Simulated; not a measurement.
# The stack of 1T-HfSTe under silicene, shifted by a third of the diagonal under a gate

How does the stack of 1T-HfSTe under silicene, shifted by a third of the diagonal take up charge from its gate?

Main program and level: unnamed code; plane-wave DFT, PBEsol-D3(BJ), built-in PAW.

Most raw output is cut from this account.

## 1. The structure

The cell holds 5 atoms: 1 Te, 1 Hf, 1 S and 2 Si. Cell: a = 3.838 Å, b = 3.837 Å, c = 44.829 Å, α = 90.0°, β = 90.0°, γ = 120.0°. Regions: layer 1: 1T-HfSTe, 3 atoms (1 Te, 1 Hf and 1 S); layer 2: silicene, 2 atoms (2 Si). Vacuum lies along c.

## 2. Relaxing the slab

The starting cell is a guess, so the in-plane lattice and the atoms are relaxed first, with the slab cut off from its images along the normal.

input.yaml reads:

```yaml
crystal:
  lattice:
    - [3.8375, 0.0, 0.0]
    - [-1.91875, 3.323372487, 0.0]
    - [0.0, 0.0, 44.8292423693]
  atoms:
    - { symbol: Te, position: [0.6666666667, 0.3333333333, 0.422715152] }
    - { symbol: Hf, position: [0.0, 0.0, 0.4674659579] }
    - { symbol: S, position: [0.3333333333, 0.6666666667, 0.5003261528] }
    - { symbol: Si, position: [0.0, 0.0, 0.5672467574] }
    - { symbol: Si, position: [0.6666666667, 0.3333333333, 0.577284848] }
  periodic: [true, true, false]
kpoints:
  mp_grid: { grid: [12, 12, 1] }
hamiltonian:
  xc: pbesol
  dispersion: d3bj
scf:
  occupations: { method: fermi_dirac, width: 0.05 }
  convergence: { dr2_threshold: 1.0e-09 }
relax:
  f_tol: 0.004
  max_steps: 90
  cell: {}
output:
  write_potential: true
  write_density: true
  volumetric_format: npy
```

Command:

```console
$ dft run input.yaml --threads 4 --pin off --max-ram 12288MiB --backend cpu --events-out ev --progress --plain --runs-dir out
```

Elapsed: 86 s, on 4 threads of Arm Neoverse V2, shared host; peak memory 1.1 GiB; 5.6 min of CPU time.

The steps of the relaxation:

```
step  energy less that of the first step (eV)  largest force component (eV/Å)  volume (Å³)
   1                                   0.0000                          1.6927       571.73
   2                                  -0.3578                          0.1949       563.17
   3                                  -0.4170                          0.1566       553.85
   4                                  -0.4209                          0.1051       549.12
   5                                  -0.4228                          0.1298       548.79
   6                                  -0.4252                          0.0117       550.38
   7                                  -0.4252                          0.0094       549.84
   8                                  -0.4253                          0.0019       549.73
  9*                                  -0.4245                          0.0020       549.73
```

Relaxation steps marked * repeat the geometry before them on a plane-wave basis chosen anew for their cell, so energy and pressure can jump there.

The run keeps the 6 symmetry operations that it works with, so distortions that break them were not tested.

```
cell as run  before  after  change
      a (Å)   3.838  3.763  -1.9 %
      b (Å)   3.837  3.763  -1.9 %
```

The atoms that moved most (Å, along periodic axes as changes of fractional coordinates times the final cell, across vacuum about the mean position):

```
atom     dx     dy      dz  length
 Te1  0.000  0.000   0.307   0.307
 Si4  0.000  0.000  -0.305   0.305
 Hf2  0.000  0.000   0.183   0.183
 Si5  0.000  0.000  -0.165   0.165
  S3  0.000  0.000  -0.020   0.020
```

This step gave:

| Property | Result |
| --- | --- |
| energy at zero smearing | -24630.9181 eV |

The lattice constant a goes from 3.838 to 3.763 Å.

## 3. Gated layer, added electrons 0, start network

The slab is cut off from its images along the normal. A charged sheet stands for each gate, the layer takes the opposite charge, and a barrier ahead of the sheet keeps electrons from leaking to it. The uncharged case sets the zero; a dense mesh is needed because few carriers fill a small part of the zone.

The cell differs from the one that the last finished run ended in (c 44.829 → 43.356 Å).

input.yaml reads:

```yaml
crystal:
  lattice:
    - [3.7629441638, 0.0, 0.0]
    - [-1.8814720819, 3.2588052389, 0.0]
    - [0.0, 0.0, 43.3564439149]
  atoms:
    - { symbol: Te, position: [0.6666666667, 0.3333333333, 0.4255422801] }
    - { symbol: Hf, position: [0.0, 0.0, 0.4689434234] }
    - { symbol: S, position: [0.3333333333, 0.6666666667, 0.4982328615] }
    - { symbol: Si, position: [0.0, 0.0, 0.5608697805] }
    - { symbol: Si, position: [0.6666666667, 0.3333333333, 0.5744577199] }
  periodic: [true, true, false]
  symmetry: { detect: true }
kpoints:
  mp_grid: { grid: [54, 54, 1] }
  band_path:
    path: [[0, 0, 0], [0.5, 0, 0], [0.33333333, 0.33333333, 0], [0, 0, 0]]
    npoints: 16
hamiltonian:
  xc: pbesol
  dispersion: d3bj
scf:
  occupations: { method: fermi_dirac, width: 0.05 }
  convergence: { dr2_threshold: 1.0e-10 }
output:
  forces: true
  eigenvalues: true
  dos: { projected: true, e_range: [-3, 3], de: 0.01 }
  write_potential: true
  write_density: true
  volumetric_format: npy
  elf: true
external_charges:
  - { charge: 0, barrier: 10, axis: 3, height: 27.906, sigma: 0.25 }
```

The job ended after 3.2 min (4 threads; peak memory 3.4 GiB; 13 min of CPU time).

This step gave:

```yaml
energy_at_zero_smearing: -24630.8986 eV
potential_beyond_the_upper_barrier_and_gate_less_the_barrier_from_the_fermi_level: 4.538 eV
```

Running mean over a fixed 2.7 Å (it still follows the layers) of the planar mean; beyond a gate it holds the 10 eV model barrier. Table of electron's electrostatic potential energy less the Fermi level by z:

z (Å), electron's electrostatic potential energy less the Fermi level (eV) and a bar from the least value:
```
        4        4.7 ################
        5        4.7 ################
        6        4.7 ################
        7        4.7 ################
        8        4.7 ################
        9        4.7 ################
       10        4.7 ################
       11        4.7 ################
       12        4.7 ################
       13        4.7 ################
       14        4.7 ################
       15        4.7 ################
       16        4.4 ################
       17        2.4 #############
       18        0.0 ##########
       19       -3.8 #####
       20       -6.9 
       21       -7.2 
       22       -3.0 ######
       23       -1.9 #######
       24       -5.4 ###
       25       -5.8 ##
       26       -0.9 #########
       27        5.6 ##################
       28        9.8 ########################
       29       13.5 #############################
       30       14.5 ##############################
       31       14.5 ##############################
       32       14.5 ##############################
       33       14.5 ##############################
       34       14.5 ##############################
       35       14.5 ##############################
       36       14.5 ##############################
       37       14.5 ##############################
       38       14.5 ##############################
       39       14.5 ##############################
```

The density of states has structure finer than the step of the table below, so its rows give means over 0.1 eV, whole bins alone (the curve runs from -3 to 1.99 eV). Peaks (eV: height): -2.44: 5.32, -2.28: 10.7, -1.66: 5.08, -1.38: 4.91, 0.56: 5.26, 0.68: 5.88, 1.71: 5.52.

The density of states by energy, zero at the Fermi level; means over each step:

```
energy (eV)  density of states (states/eV a cell)
       -2.9                                  3.04
       -2.8                                  1.87
       -2.7                                  1.78
       -2.6                                  1.82
       -2.5                                  2.91
       -2.4                                  4.12
       -2.3                                  6.94
       -2.2                                  4.70
       -2.1                                  4.28
       -2.0                                  4.34
       -1.9                                  3.10
       -1.8                                  2.15
       -1.7                                  3.51
       -1.6                                  3.27
       -1.5                                  4.14
       -1.4                                  4.64
       -1.3                                  4.01
       -1.2                                  4.01
       -1.1                                  3.27
       -1.0                                  2.52
       -0.9                                  2.07
       -0.8                                  1.58
       -0.7                                  1.15
       -0.6                                 0.937
       -0.5                                 0.753
       -0.4                                 0.596
       -0.3                                 0.455
       -0.2                                 0.292
       -0.1                                 0.223
        0.0                                 0.289
        0.1                                  1.93
        0.2                                  1.76
        0.3                                  1.84
        0.4                                  2.16
        0.5                                  2.92
        0.6                                  3.63
        0.7                                  4.24
        0.8                                  2.30
        0.9                                  2.10
        1.0                                  1.20
        1.1                                  1.25
        1.2                                  1.50
        1.3                                  2.02
        1.4                                  2.11
        1.5                                  2.32
        1.6                                  3.04
        1.7                                  3.95
        1.8                                  3.58
        1.9                                  3.28
```

Projected DOS per atom over height of the atomic layer and energy from the Fermi level. Layers: Te Hf S Si Si from below.

Values in states/eV, 22 rows by 5 columns, each cell a mean:
```
0.45 1.78 0.21 0.44 0.40
0.45 1.46 0.22 0.56 0.50
0.28 0.97 0.13 0.39 0.33
0.17 0.63 0.09 0.33 0.27
0.12 0.75 0.09 0.27 0.24
0.27 1.67 0.18 0.42 0.53
0.26 1.46 0.24 0.34 0.62
0.14 0.99 0.19 0.16 0.30
0.14 0.62 0.15 0.07 0.17
0.13 0.09 0.03 0.02 0.01
0.17 0.15 0.05 0.12 0.09
0.24 0.21 0.06 0.22 0.23
0.37 0.29 0.09 0.49 0.52
0.73 0.45 0.17 0.79 0.86
1.55 0.58 0.44 0.74 0.89
1.31 0.43 0.54 0.70 0.84
1.14 0.32 0.39 0.45 0.48
1.62 0.41 0.50 0.66 0.73
2.33 0.59 0.61 0.87 0.91
1.42 0.48 0.31 0.75 0.77
0.60 0.25 0.16 0.38 0.38
0.59 0.28 0.38 0.56 0.60
```
Columns: height of the atomic layer (Å) from 18.4 to 24.9 (not evenly spaced); rows upwards: energy from the Fermi level (eV) from -2.98 to 1.97.

The electronic bands at the labelled points (eV, zero at the Fermi level):

```
  point  band 25  band 26  band 27  band 28  band 29  band 30  band 31  band 32
      Γ    -0.80    -0.80     0.21     0.21     0.75     0.75     1.52     2.68
halfway    -2.22    -1.73    -1.51    -0.94     0.30     1.81     2.05     2.23
      M    -2.32    -2.30    -1.22    -1.13     0.09     0.68     1.51     2.55
halfway    -3.13    -2.46    -2.25    -0.80     0.53     0.94     2.17     2.54
      K    -3.10    -2.92    -2.49    -0.20    -0.05     1.76     1.77     2.07
halfway    -2.59    -2.05    -1.61    -1.50     0.70     1.62     2.39     2.55
      Γ    -0.80    -0.80     0.21     0.21     0.75     0.75     1.52     2.68
```

Electrostatic potential energy in the ca plane at fractional y = 0.333, with atoms of Te and Si within 0.2 Å of it. With pseudopotentials it is smooth inside the atoms' cores, unlike the true potential.

Ten even steps from '0' (-30 eV) to '9' (10 eV), each cell a mean:
```
77777776422355555666777766544566777789999999
77777764246325666667777765200146777789999999
77777763399824666677777764000025677789999999
77777763499924666777777764000025677789999999
77777764257425666667777765100146777789999999
77777776422245656666777766433466777789999999
77777776655565545556677766555667777789999999
77777777766665434455667665556677777789999999
77777777776665434455667665556677777789999999
77777777666665544556677766556677777789999999
```
Columns run along c (16.0 Å, from fractional 0.35 to 0.71 of the cell; values clipped at the 3rd and 97th percentile), rows up along a (3.8 Å). Atoms in or near the plane, at fractional coordinates: Te at (0.43, 0.67), Si at (0.57, 0.67).

Valence density in the ca plane at fractional y = 0.333, with atoms of Te and Si within 0.2 Å of it. It is the smooth field of the valence electrons, not physical close to the nuclei.

Ten steps, logarithmic in the rise over the least value, from '0' (0 e/Å³) to '9' (13 e/Å³), each cell a mean:
```
00000000000012333322111111000112332210000000
00000000000123577532111100000112322210000000
00000000000124899742110000000112212221000000
00000000000124899742110000000112212221000000
00000000000123687532111100000112222211000000
00000000000012344322111111000112332210000000
00000000000001222222222222100112222100000000
00000000000000111112233332111112221100000000
00000000000000111112233332111112221100000000
00000000000001122222222222110112222100000000
```
Columns run along c (16.0 Å, from fractional 0.30 to 0.67 of the cell), rows up along a (3.8 Å). Atoms in or near the plane, at fractional coordinates: Te at (0.43, 0.67), Si at (0.57, 0.67).

ELF in the ca plane at fractional y = 0.333, with atoms of Te and Si within 0.2 Å of it. It is the smooth field of the valence electrons, not physical close to the nuclei.

Ten even steps from '0' (0.00) to '9' (0.84), each cell a mean:
```
00013688766676311355310268999987521000000000
00136898642467521111000257766899752000000000
00147998400146631000000245435699863100000000
00147998400146631000000245335699863100000000
00136898632357521111000257766899852000000000
00013688765676311344310258999987531000000000
00001245666763112477631258998764210000000000
00000001233431112589841257766432100000000000
00000001123321112589841256665431000000000000
00000135666753112478631258888754210000000000
```
Columns run along c (16.0 Å, from fractional 0.35 to 0.71 of the cell), rows up along a (3.8 Å). Atoms in or near the plane, at fractional coordinates: Te at (0.43, 0.67), Si at (0.57, 0.67).

There is no gap.

## 4. Gated layer, added electrons 0.5×10¹³ per cm²

input.yaml, as its differences from that of step 3:

```diff
@@ -13,2 +13,3 @@
   symmetry: { detect: true }
+total_charge: -0.006131
 kpoints:
@@ -27,3 +28,2 @@
   eigenvalues: true
-  dos: { projected: true, e_range: [-3, 3], de: 0.01 }
   write_potential: true
@@ -31,4 +31,4 @@
   volumetric_format: npy
-  elf: true
 external_charges:
   - { charge: 0, barrier: 10, axis: 3, height: 27.906, sigma: 0.25 }
+  - { charge: 0.006131, axis: 3, height: 29.406, sigma: 0.42 }
```

Elapsed: 3.4 min, on 4 threads; peak memory 3.3 GiB; 14 min of CPU time.

Numbers from this step:

```yaml
energy_at_zero_smearing: -24630.9253 eV
potential_beyond_the_upper_barrier_and_gate_less_the_barrier_from_the_fermi_level: 4.233 eV
```

Electronic bands along the path, in eV, zero at the Fermi level:

```
  point  band 25  band 26  band 27  band 28  band 29  band 30  band 31  band 32
      Γ    -0.81    -0.81     0.21     0.21     0.75     0.75     1.52     2.66
halfway    -2.24    -1.74    -1.52    -0.95     0.30     1.80     2.04     2.22
      M    -2.32    -2.32    -1.23    -1.15     0.09     0.65     1.49     2.54
halfway    -3.14    -2.46    -2.25    -0.82     0.51     0.93     2.16     2.53
      K    -3.10    -2.93    -2.49    -0.22    -0.07     1.76     1.76     2.07
halfway    -2.60    -2.07    -1.62    -1.51     0.69     1.61     2.37     2.54
      Γ    -0.81    -0.81     0.21     0.21     0.75     0.75     1.52     2.66
```

Against the uncharged case this takes +0.30 V.

## 5. Gated layer, added electrons -0.5×10¹³ per cm²

input.yaml, as its differences from that of step 4:

```diff
@@ -13,3 +13,3 @@
   symmetry: { detect: true }
-total_charge: -0.006131
+total_charge: 0.006131
 kpoints:
@@ -33,2 +33,2 @@
   - { charge: 0, barrier: 10, axis: 3, height: 27.906, sigma: 0.25 }
-  - { charge: 0.006131, axis: 3, height: 29.406, sigma: 0.42 }
+  - { charge: -0.006131, axis: 3, height: 29.406, sigma: 0.42 }
```

Elapsed: 3.7 min, on 4 threads; peak memory 3.4 GiB; 15 min of CPU time.

Electronic bands along the path, in eV, zero at the Fermi level:

```
  point  band 25  band 26  band 27  band 28  band 29  band 30  band 31  band 32
      Γ    -0.78    -0.78     0.22     0.22     0.75     0.75     1.53     2.71
halfway    -2.21    -1.71    -1.50    -0.94     0.31     1.82     2.05     2.24
      M    -2.31    -2.28    -1.22    -1.11     0.10     0.70     1.53     2.55
halfway    -3.12    -2.45    -2.24    -0.78     0.55     0.94     2.17     2.54
      K    -3.09    -2.91    -2.48    -0.18    -0.02     1.76     1.78     2.08
halfway    -2.57    -2.04    -1.60    -1.49     0.70     1.62     2.41     2.56
      Γ    -0.78    -0.78     0.22     0.22     0.75     0.75     1.53     2.71
```

Against the uncharged case this takes -0.31 V.

## 6. Gated layer, added electrons 2×10¹³ per cm²

input.yaml, as its differences from that of step 5:

```diff
@@ -13,3 +13,3 @@
   symmetry: { detect: true }
-total_charge: 0.006131
+total_charge: -0.024525
 kpoints:
@@ -33,2 +33,2 @@
   - { charge: 0, barrier: 10, axis: 3, height: 27.906, sigma: 0.25 }
-  - { charge: -0.006131, axis: 3, height: 29.406, sigma: 0.42 }
+  - { charge: 0.024525, axis: 3, height: 29.406, sigma: 0.42 }
```

Elapsed: 3.4 min, on 4 threads; peak memory 3.3 GiB.

Electronic bands along the path, in eV, zero at the Fermi level:

```
  point  band 25  band 26  band 27  band 28  band 29  band 30  band 31  band 32
      Γ    -0.86    -0.86     0.20     0.20     0.74     0.74     1.51     2.60
halfway    -2.29    -1.79    -1.54    -0.95     0.29     1.76     2.04     2.19
      M    -2.36    -2.33    -1.23    -1.20     0.07     0.59     1.45     2.54
halfway    -3.16    -2.47    -2.26    -0.88     0.45     0.91     2.15     2.52
      K    -3.11    -2.94    -2.50    -0.26    -0.14     1.74     1.75     2.06
halfway    -2.65    -2.11    -1.63    -1.53     0.68     1.61     2.32     2.52
      Γ    -0.86    -0.86     0.20     0.20     0.74     0.74     1.51     2.60
```

Against the uncharged case this takes +1.21 V.

## 7. Gated layer, added electrons -2×10¹³ per cm²

input.yaml, as its differences from that of step 6:

```diff
@@ -13,3 +13,3 @@
   symmetry: { detect: true }
-total_charge: -0.024525
+total_charge: 0.024525
 kpoints:
@@ -33,2 +33,2 @@
   - { charge: 0, barrier: 10, axis: 3, height: 27.906, sigma: 0.25 }
-  - { charge: 0.024525, axis: 3, height: 29.406, sigma: 0.42 }
+  - { charge: -0.024525, axis: 3, height: 29.406, sigma: 0.42 }
```

It took 3.8 min on 4 threads; peak memory 3.4 GiB; 15 min of CPU time.

Against the uncharged case this takes -1.25 V.

## 8. Gated layer, added electrons 6×10¹³ per cm²

input.yaml, as its differences from that of step 7:

```diff
@@ -13,3 +13,3 @@
   symmetry: { detect: true }
-total_charge: 0.024525
+total_charge: -0.073576
 kpoints:
@@ -28,2 +28,3 @@
   eigenvalues: true
+  dos: { projected: true, e_range: [-3, 3], de: 0.01 }
   write_potential: true
@@ -31,4 +32,5 @@
   volumetric_format: npy
+  elf: true
 external_charges:
   - { charge: 0, barrier: 10, axis: 3, height: 27.906, sigma: 0.25 }
-  - { charge: -0.024525, axis: 3, height: 29.406, sigma: 0.42 }
+  - { charge: 0.073576, axis: 3, height: 29.406, sigma: 0.42 }
```

Run time: 3.4 min. Hardware: 4 threads; peak memory 3.3 GiB.

Against the uncharged case this takes +3.55 V.

(Continued in part 2 of 2.)

[Logs are printed without paths, hosts, clocks, repeated set-up lines and the standing remarks that a program may print on its own settings, such as how far it seeks lower states.]

[Hosts, paths, dates, database ids (printed as entryN), source tags and the programs' standing remarks are cut or masked in the printed files.]

[Maps of the electrostatic potential energy from the program leave out the sawtooth potential of an applied field or a dipole correction, so their vacuum need not be flat; planar profiles and work functions include it.]
